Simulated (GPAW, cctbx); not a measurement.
## How far are the atoms of RhPb2S4 from free atoms?

Question: by how much does bonding change the X-ray structure factors of RhPb2S4, how firmly does DFT give the change, and what does a routine refinement make of it?

The start was made by putting kin elements into a known structure type; the compound need not exist, or be stable, in this form. All numbers below are calculated.

### 1. Relax the structure

The density hangs on the geometry, so cell and atoms are relaxed first, with the symmetry held. The cutoff is set higher than for the density because stress converges slowly with plane waves.

Settings: GPAW 26.7.0, PBE, 570 eV, 3×3×3 k-points, Fermi–Dirac width 0.05 eV, BFGS to 0.03 eV/Å.

```text
cell
1.0
     0.000000000   -4.534000000    0.000000000
     4.534000000    0.000000000    0.000000000
    -2.267000000    2.267000000    7.253000000
Pb Rh S
2 1 4
Direct
0.349300000 0.349300000 0.698600000
0.650700000 0.650700000 0.301400000
0.000000000 0.000000000 0.000000000
0.500000000 0.000000000 0.000000000
0.000000000 0.500000000 0.000000000
0.163600000 0.163600000 0.327200000
0.836400000 0.836400000 0.672800000
```

```console
$ OMP_NUM_THREADS=1 mpirun -n 4 gpaw python run.py > gpaw.log
```

```text
BFGS:    0      -31.888880        0.917072
BFGS:    1      -31.941051        0.806908
BFGS:    2      -32.168594        0.273391
BFGS:    3      -32.180521        0.297074
...
BFGS:   16      -32.240485        0.044665
BFGS:   17      -32.241160        0.031060
BFGS:   18      -32.241445        0.015143
cell  4.7173 4.7173 7.9163  107.33 107.33 90.00
volume 159.757 A^3, largest force 0.008 eV/A, largest stress 0.11 GPa
```

After 18 steps the volume has changed by +7.1 % and the energy by -0.353 eV; the largest stress left is 0.11 GPa. It took 5.7 min on 4 cores of Arm Neoverse V1 (shared host), peak memory 1.4 GiB.

Relaxed structure: I4/mmm (no. 139), a = 4.7173 Å, b = 4.7173 Å, c = 14.3585 Å, α = 90.00°, β = 90.00°, γ = 90.00°.

| atom | mult. | x | y | z |
| --- | --- | --- | --- | --- |
| Pb1 | 4 | 0 | 0 | 0.3650 |
| Rh1 | 2 | 0 | 0 | 0 |
| S1 | 4 | 0 | 1/2 | 0 |
| S2 | 4 | 0 | 0 | 0.1686 |

### 2. Density and charge transfer

X-rays see the whole electron density, so the PAW density is rebuilt with its core regions. Subtracting spherical free atoms from the same code cancels the cores and leaves the deformation density Δρ, the part due to bonding.

Settings: PBE, 450 eV, 4×4×4 k-points, Fermi–Dirac width 0.05 eV; primitive cell of 7 atoms.

```console
$ OMP_NUM_THREADS=1 mpirun -n 4 gpaw python run.py > gpaw.log
```

```text
|iter:   1|       0s |  -34.620397 | +0.21 |       |
|iter:   2|       2s |  -33.653222 | -1.21 | -1.07 |
|iter:   3|       4s |  -32.476726 | -1.50 | -1.17 |
...
|iter:  11|      24s |  -32.222732c| -6.60 | -4.29c|
|iter:  12|      26s |  -32.222730c| -7.13 | -4.69c|
|iter:  13|      28s |  -32.222730c| -7.60c| -5.19c|
```

```text
gpts.py:43: UserWarning: Initial realspace grid (24,24,40) inconsistent with symmetries.
gpts.py:43: UserWarning: Initial realspace grid (24,24,40) inconsistent with symmetries.
gpts.py:43: UserWarning: Initial realspace grid (24,24,40) inconsistent with symmetries.
gpts.py:43: UserWarning: Initial realspace grid (24,24,40) inconsistent with symmetries.
gpts.py:70: UserWarning: Using symmetrized grid: (40,40,40).
gpts.py:70: UserWarning: Using symmetrized grid: (40,40,40).
gpts.py:70: UserWarning: Using symmetrized grid: (40,40,40).
gpts.py:70: UserWarning: Using symmetrized grid: (40,40,40).
grid (80, 80, 80)  electrons 273.000  moved by bonding 1.389 e
deformation density beyond 0.5 A of the nuclei: max 0.270, min -0.747 e/A^3
atom        x       y       z   Voronoi charge  moment
Pb1    0.3650  0.3650  0.7301      0.412       0.00
Pb2    0.6350  0.6350  0.2699      0.412       0.00
Rh3    0.0000  0.0000  0.0000      0.155       0.00
S 4    0.5000  0.0000  0.0000     -0.198       0.00
S 5    0.0000  0.5000  0.0000     -0.198       0.00
S 6    0.1686  0.1686  0.3372     -0.292       0.00
S 7    0.8314  0.8314  0.6628     -0.292       0.00
mean inner potential of superposed free atoms 16.829 V
total magnetic moment 0.000 muB
```

Deformation density in a plane through the shortest contact of the Rh atom at the origin, in 0.01 e/Å³ (clipped at ±99); x from -1.6 to 4.0 Å, y from 2.4 down to -2.4 Å:

```text
  0   2   5   1   .   .   4   4   1  -1  -2  -2  -1   0   3   5
  0   1   3   0   .   .   2   3   1  -1  -1  -2  -1   0   2   3
 -1   0   2   3   4   4   3   1   0  -1   0   0   0   0   0   2
  0   0   1   4   6   6   3   1   0   1   2   2   1   0   0   2
  2   2   0  -3 -18 -11  -1   1   2   2   4   4   2   2   1   0
  4   5  -4  -3   . -11  -6   0   6   2  -1   .   0   5   4  -6
  5   7 -14 -68   .   . -49  -3   8   0   .   .  -3   7   4 -26
  4   5  -4  -3   . -11  -6   0   6   2  -1   .   0   5   4  -6
  2   2   0  -3 -18 -11  -1   1   2   2   4   4   2   2   1   0
  0   0   1   4   6   6   3   1   0   1   2   2   1   0   0   2
 -1   0   2   3   4   4   3   1   0  -1   0   0   0   0   0   2
  0   1   3   0   .   .   2   3   1  -1  -1  -2  -1   0   2   3
  0   2   5   1   .   .   4   4   1  -1  -2  -2  -1   0   3   5
```

Atoms in or within 0.15 Å of the plane: Rh (0.0, 0.0), S (2.4, 0.0), S (0.0, 2.4), S (0.0, -2.4) Å. Dots mark points within about 0.45 Å of a nucleus; large values next to them are atomic features.

S gains most (-0.24 e) and Pb loses most (+0.41 e), in averages over each element's sites; S is the most electronegative element, but the order of the others doesn't follow electronegativity. Such charges fall far short of formal ones, since overlapping free atoms already put density on their neighbours. Along the shortest contact from the Rh atom at the map's origin, Rh–S at 2.36 Å, Δρ is +0.06 e/Å³ at the midpoint and highest, +0.08, 1.35 Å from Rh (points within 0.5 Å of a nucleus left out): a modest build-up. At the midpoints of other shortest contacts it is +0.02 (Pb–S, 2.82 Å) and 0.00 (S–S, 3.34 Å) e/Å³. Point values carry grid noise of about 0.01 e/Å³. The run needed 13 iterations, 41 s.

### 3. Structure factors

The Fourier components of Δρ, added to those of the free atoms, give the static X-ray structure factors; the Mott–Bethe relation turns them into the Fourier components V of the potential that fast electrons feel.

```text
static structure factors of the conventional cell: F in electrons, V (Mott-Bethe) in volts
   h  k  l      d  |F| table  |F| free   |F| DFT   change   |V| free  |V| DFT  change %
   0  0  2  7.1793    75.676    75.718    75.852    0.133     2.967    2.868     -3.3
   1  0  1  4.4816    93.551    93.377    92.831   -0.546     0.652    0.809     24.1
   0  0  4  3.5896   181.472   181.300   180.739   -0.561     2.177    2.280      4.8
   1  0  3  3.3597   271.552   271.238   270.149   -1.090     4.201    4.378      4.2
   1  1  0  3.3356   372.647   372.346   371.997   -0.349     7.287    7.343      0.8
   1  1  2  3.0251    33.546    33.728    34.536    0.808     1.909    1.803     -5.6
   1  0  5  2.4529   222.003   221.884   221.896    0.012     4.546    4.545     -0.0
   1  1  4  2.4435   260.438   260.564   261.075    0.510     5.183    5.139     -0.8
   0  0  6  2.3931   258.954   258.970   259.042    0.072     6.502    6.496     -0.1
   2  0  0  2.3586   431.400   431.355   431.231   -0.124     9.149    9.159      0.1
   2  0  2  2.2408    55.905    55.855    55.663   -0.192     1.720    1.734      0.8
   2  1  1  2.0872    88.009    88.007    88.409    0.402     0.477    0.452     -5.3
   2  0  4  1.9712   165.314   165.285   165.748    0.463     1.549    1.523     -1.7
   1  1  6  1.9444   160.953   160.867   160.695   -0.172     2.671    2.681      0.3
```

The largest X-ray change is -1.09 e on 103, 0.4 % of |F|. For electrons V goes as (Z − F)/g², so a change of F counts against Z − F, which is small at low angle and wherever the atoms' terms cancel: |V| of 101 moves by +24.1 % (0.65 to 0.81 V) against -0.6 % in |F|. The last three rows still change by up to 0.46 e; the table stops while the angles are still low. The tabulated Hartree–Fock atoms differ from the free DFT atoms by up to 0.31 e, so the choice of reference atom matters too.

### 4. Which functional?

The same geometry is run with other functionals, to see whether the bonding signal is larger than the spread between approximations. Free atoms are LDA for LDA and PBE otherwise; meta-GGAs and hybrids keep PBE cores. Any other changed setting is in the row's label.

| run | ΔF 103 (e) | ΔF 112 (e) | ΔF 004 (e) | q(S) (e) | moved (e) | time |
| --- | --- | --- | --- | --- | --- | --- |
| PBE | -1.090 | +0.808 | -0.561 | -0.245 | 1.389 | 41 s |
| LDA | -0.996 | +0.687 | -0.550 | -0.224 | 1.278 | 39 s |
| SCAN | -1.129 | +0.846 | -0.520 | -0.258 | 1.568 | 2 min |

At the base's settings ΔF(103) spans -1.129 to -0.996 e, a spread of 12 % of the PBE value; over the three listed reflections the spread is at most 20 %, so sign and size hold across the functionals. Times are from shared hosts.

### 5. Refining ordinary atoms against data with bonding

Routine crystallography fits spherical atoms. To see the bias, intensities are simulated from tabulated atoms plus the DFT change ΔF, so that bonding alone can misfit (5348 reflections of the full sphere, merged to the counts below, to 0.5 Å, 0.5 % proportional noise plus counting noise, assumed isotropic U as listed, Δρ smeared by the mean U) and refined with cctbx over different ranges.

```
                    range  data      R1  GooF  U Pb1 (true 0.0038)  U Rh1 (true 0.0048)  U S1 (true 0.0069)  U S2 (true 0.0069)  largest shift (Å)  Δρ max, min (e/Å³)
                 all data   442  0.0027  1.00               0.0038               0.0048              0.0069              0.0068             0.0001         0.26, -0.84
 low resolution, d > 0.84   109  0.0023  1.14               0.0038               0.0048              0.0069              0.0068             0.0003         0.18, -0.20
     high order, d < 0.75   294  0.0029  0.95               0.0038               0.0048              0.0069              0.0068             0.0003         0.23, -0.56
occupancies free, d > 0.7   178  0.0024  1.10               0.0038               0.0047              0.0069              0.0069             0.0003         0.22, -0.30
```

With all data GooF is 1.00, so at this noise the bonding hardly shows; the top residual peak, near noise level, lies 0.77 Å from Pb and 2.28 Å from S. No U is off by more than 3 s.u. at low resolution. With Pb1 held at 1 and the scale free, the other occupancies refine to Rh1 0.998(0.001), S1 1.000(0.003) and S2 1.001(0.003), within three s.u. of full.

### 6. Answer

Bonding moves 1.39 e in the primitive cell of RhPb2S4 and changes the structure factors of the conventional cell in the table above by at most 1.09 e (103, 0.4 %), and among reflections above 2 % of the strongest by up to 2.4 % (112). The shortest bond, Rh–S, has Δρ = +0.06 e/Å³ at its midpoint. At the base's settings ΔF(103) spans -1.129 to -0.996 e, a spread of 12 % of the PBE value; over the three listed reflections the spread is at most 20 %, so sign and size hold across the functionals. With all data GooF is 1.00, so at this noise the bonding hardly shows. Limits: static density, frozen cores, no spin–orbit coupling.

[Outputs are excerpts: Python notices, other lines and further rows are left out; steps that failed or that the build refused (PBEsol, TPSS) are not shown.]

[Logs are printed without paths, hosts, clocks, repeated set-up lines and the standing remarks that a program may print on its own settings, such as how far it seeks lower states.]
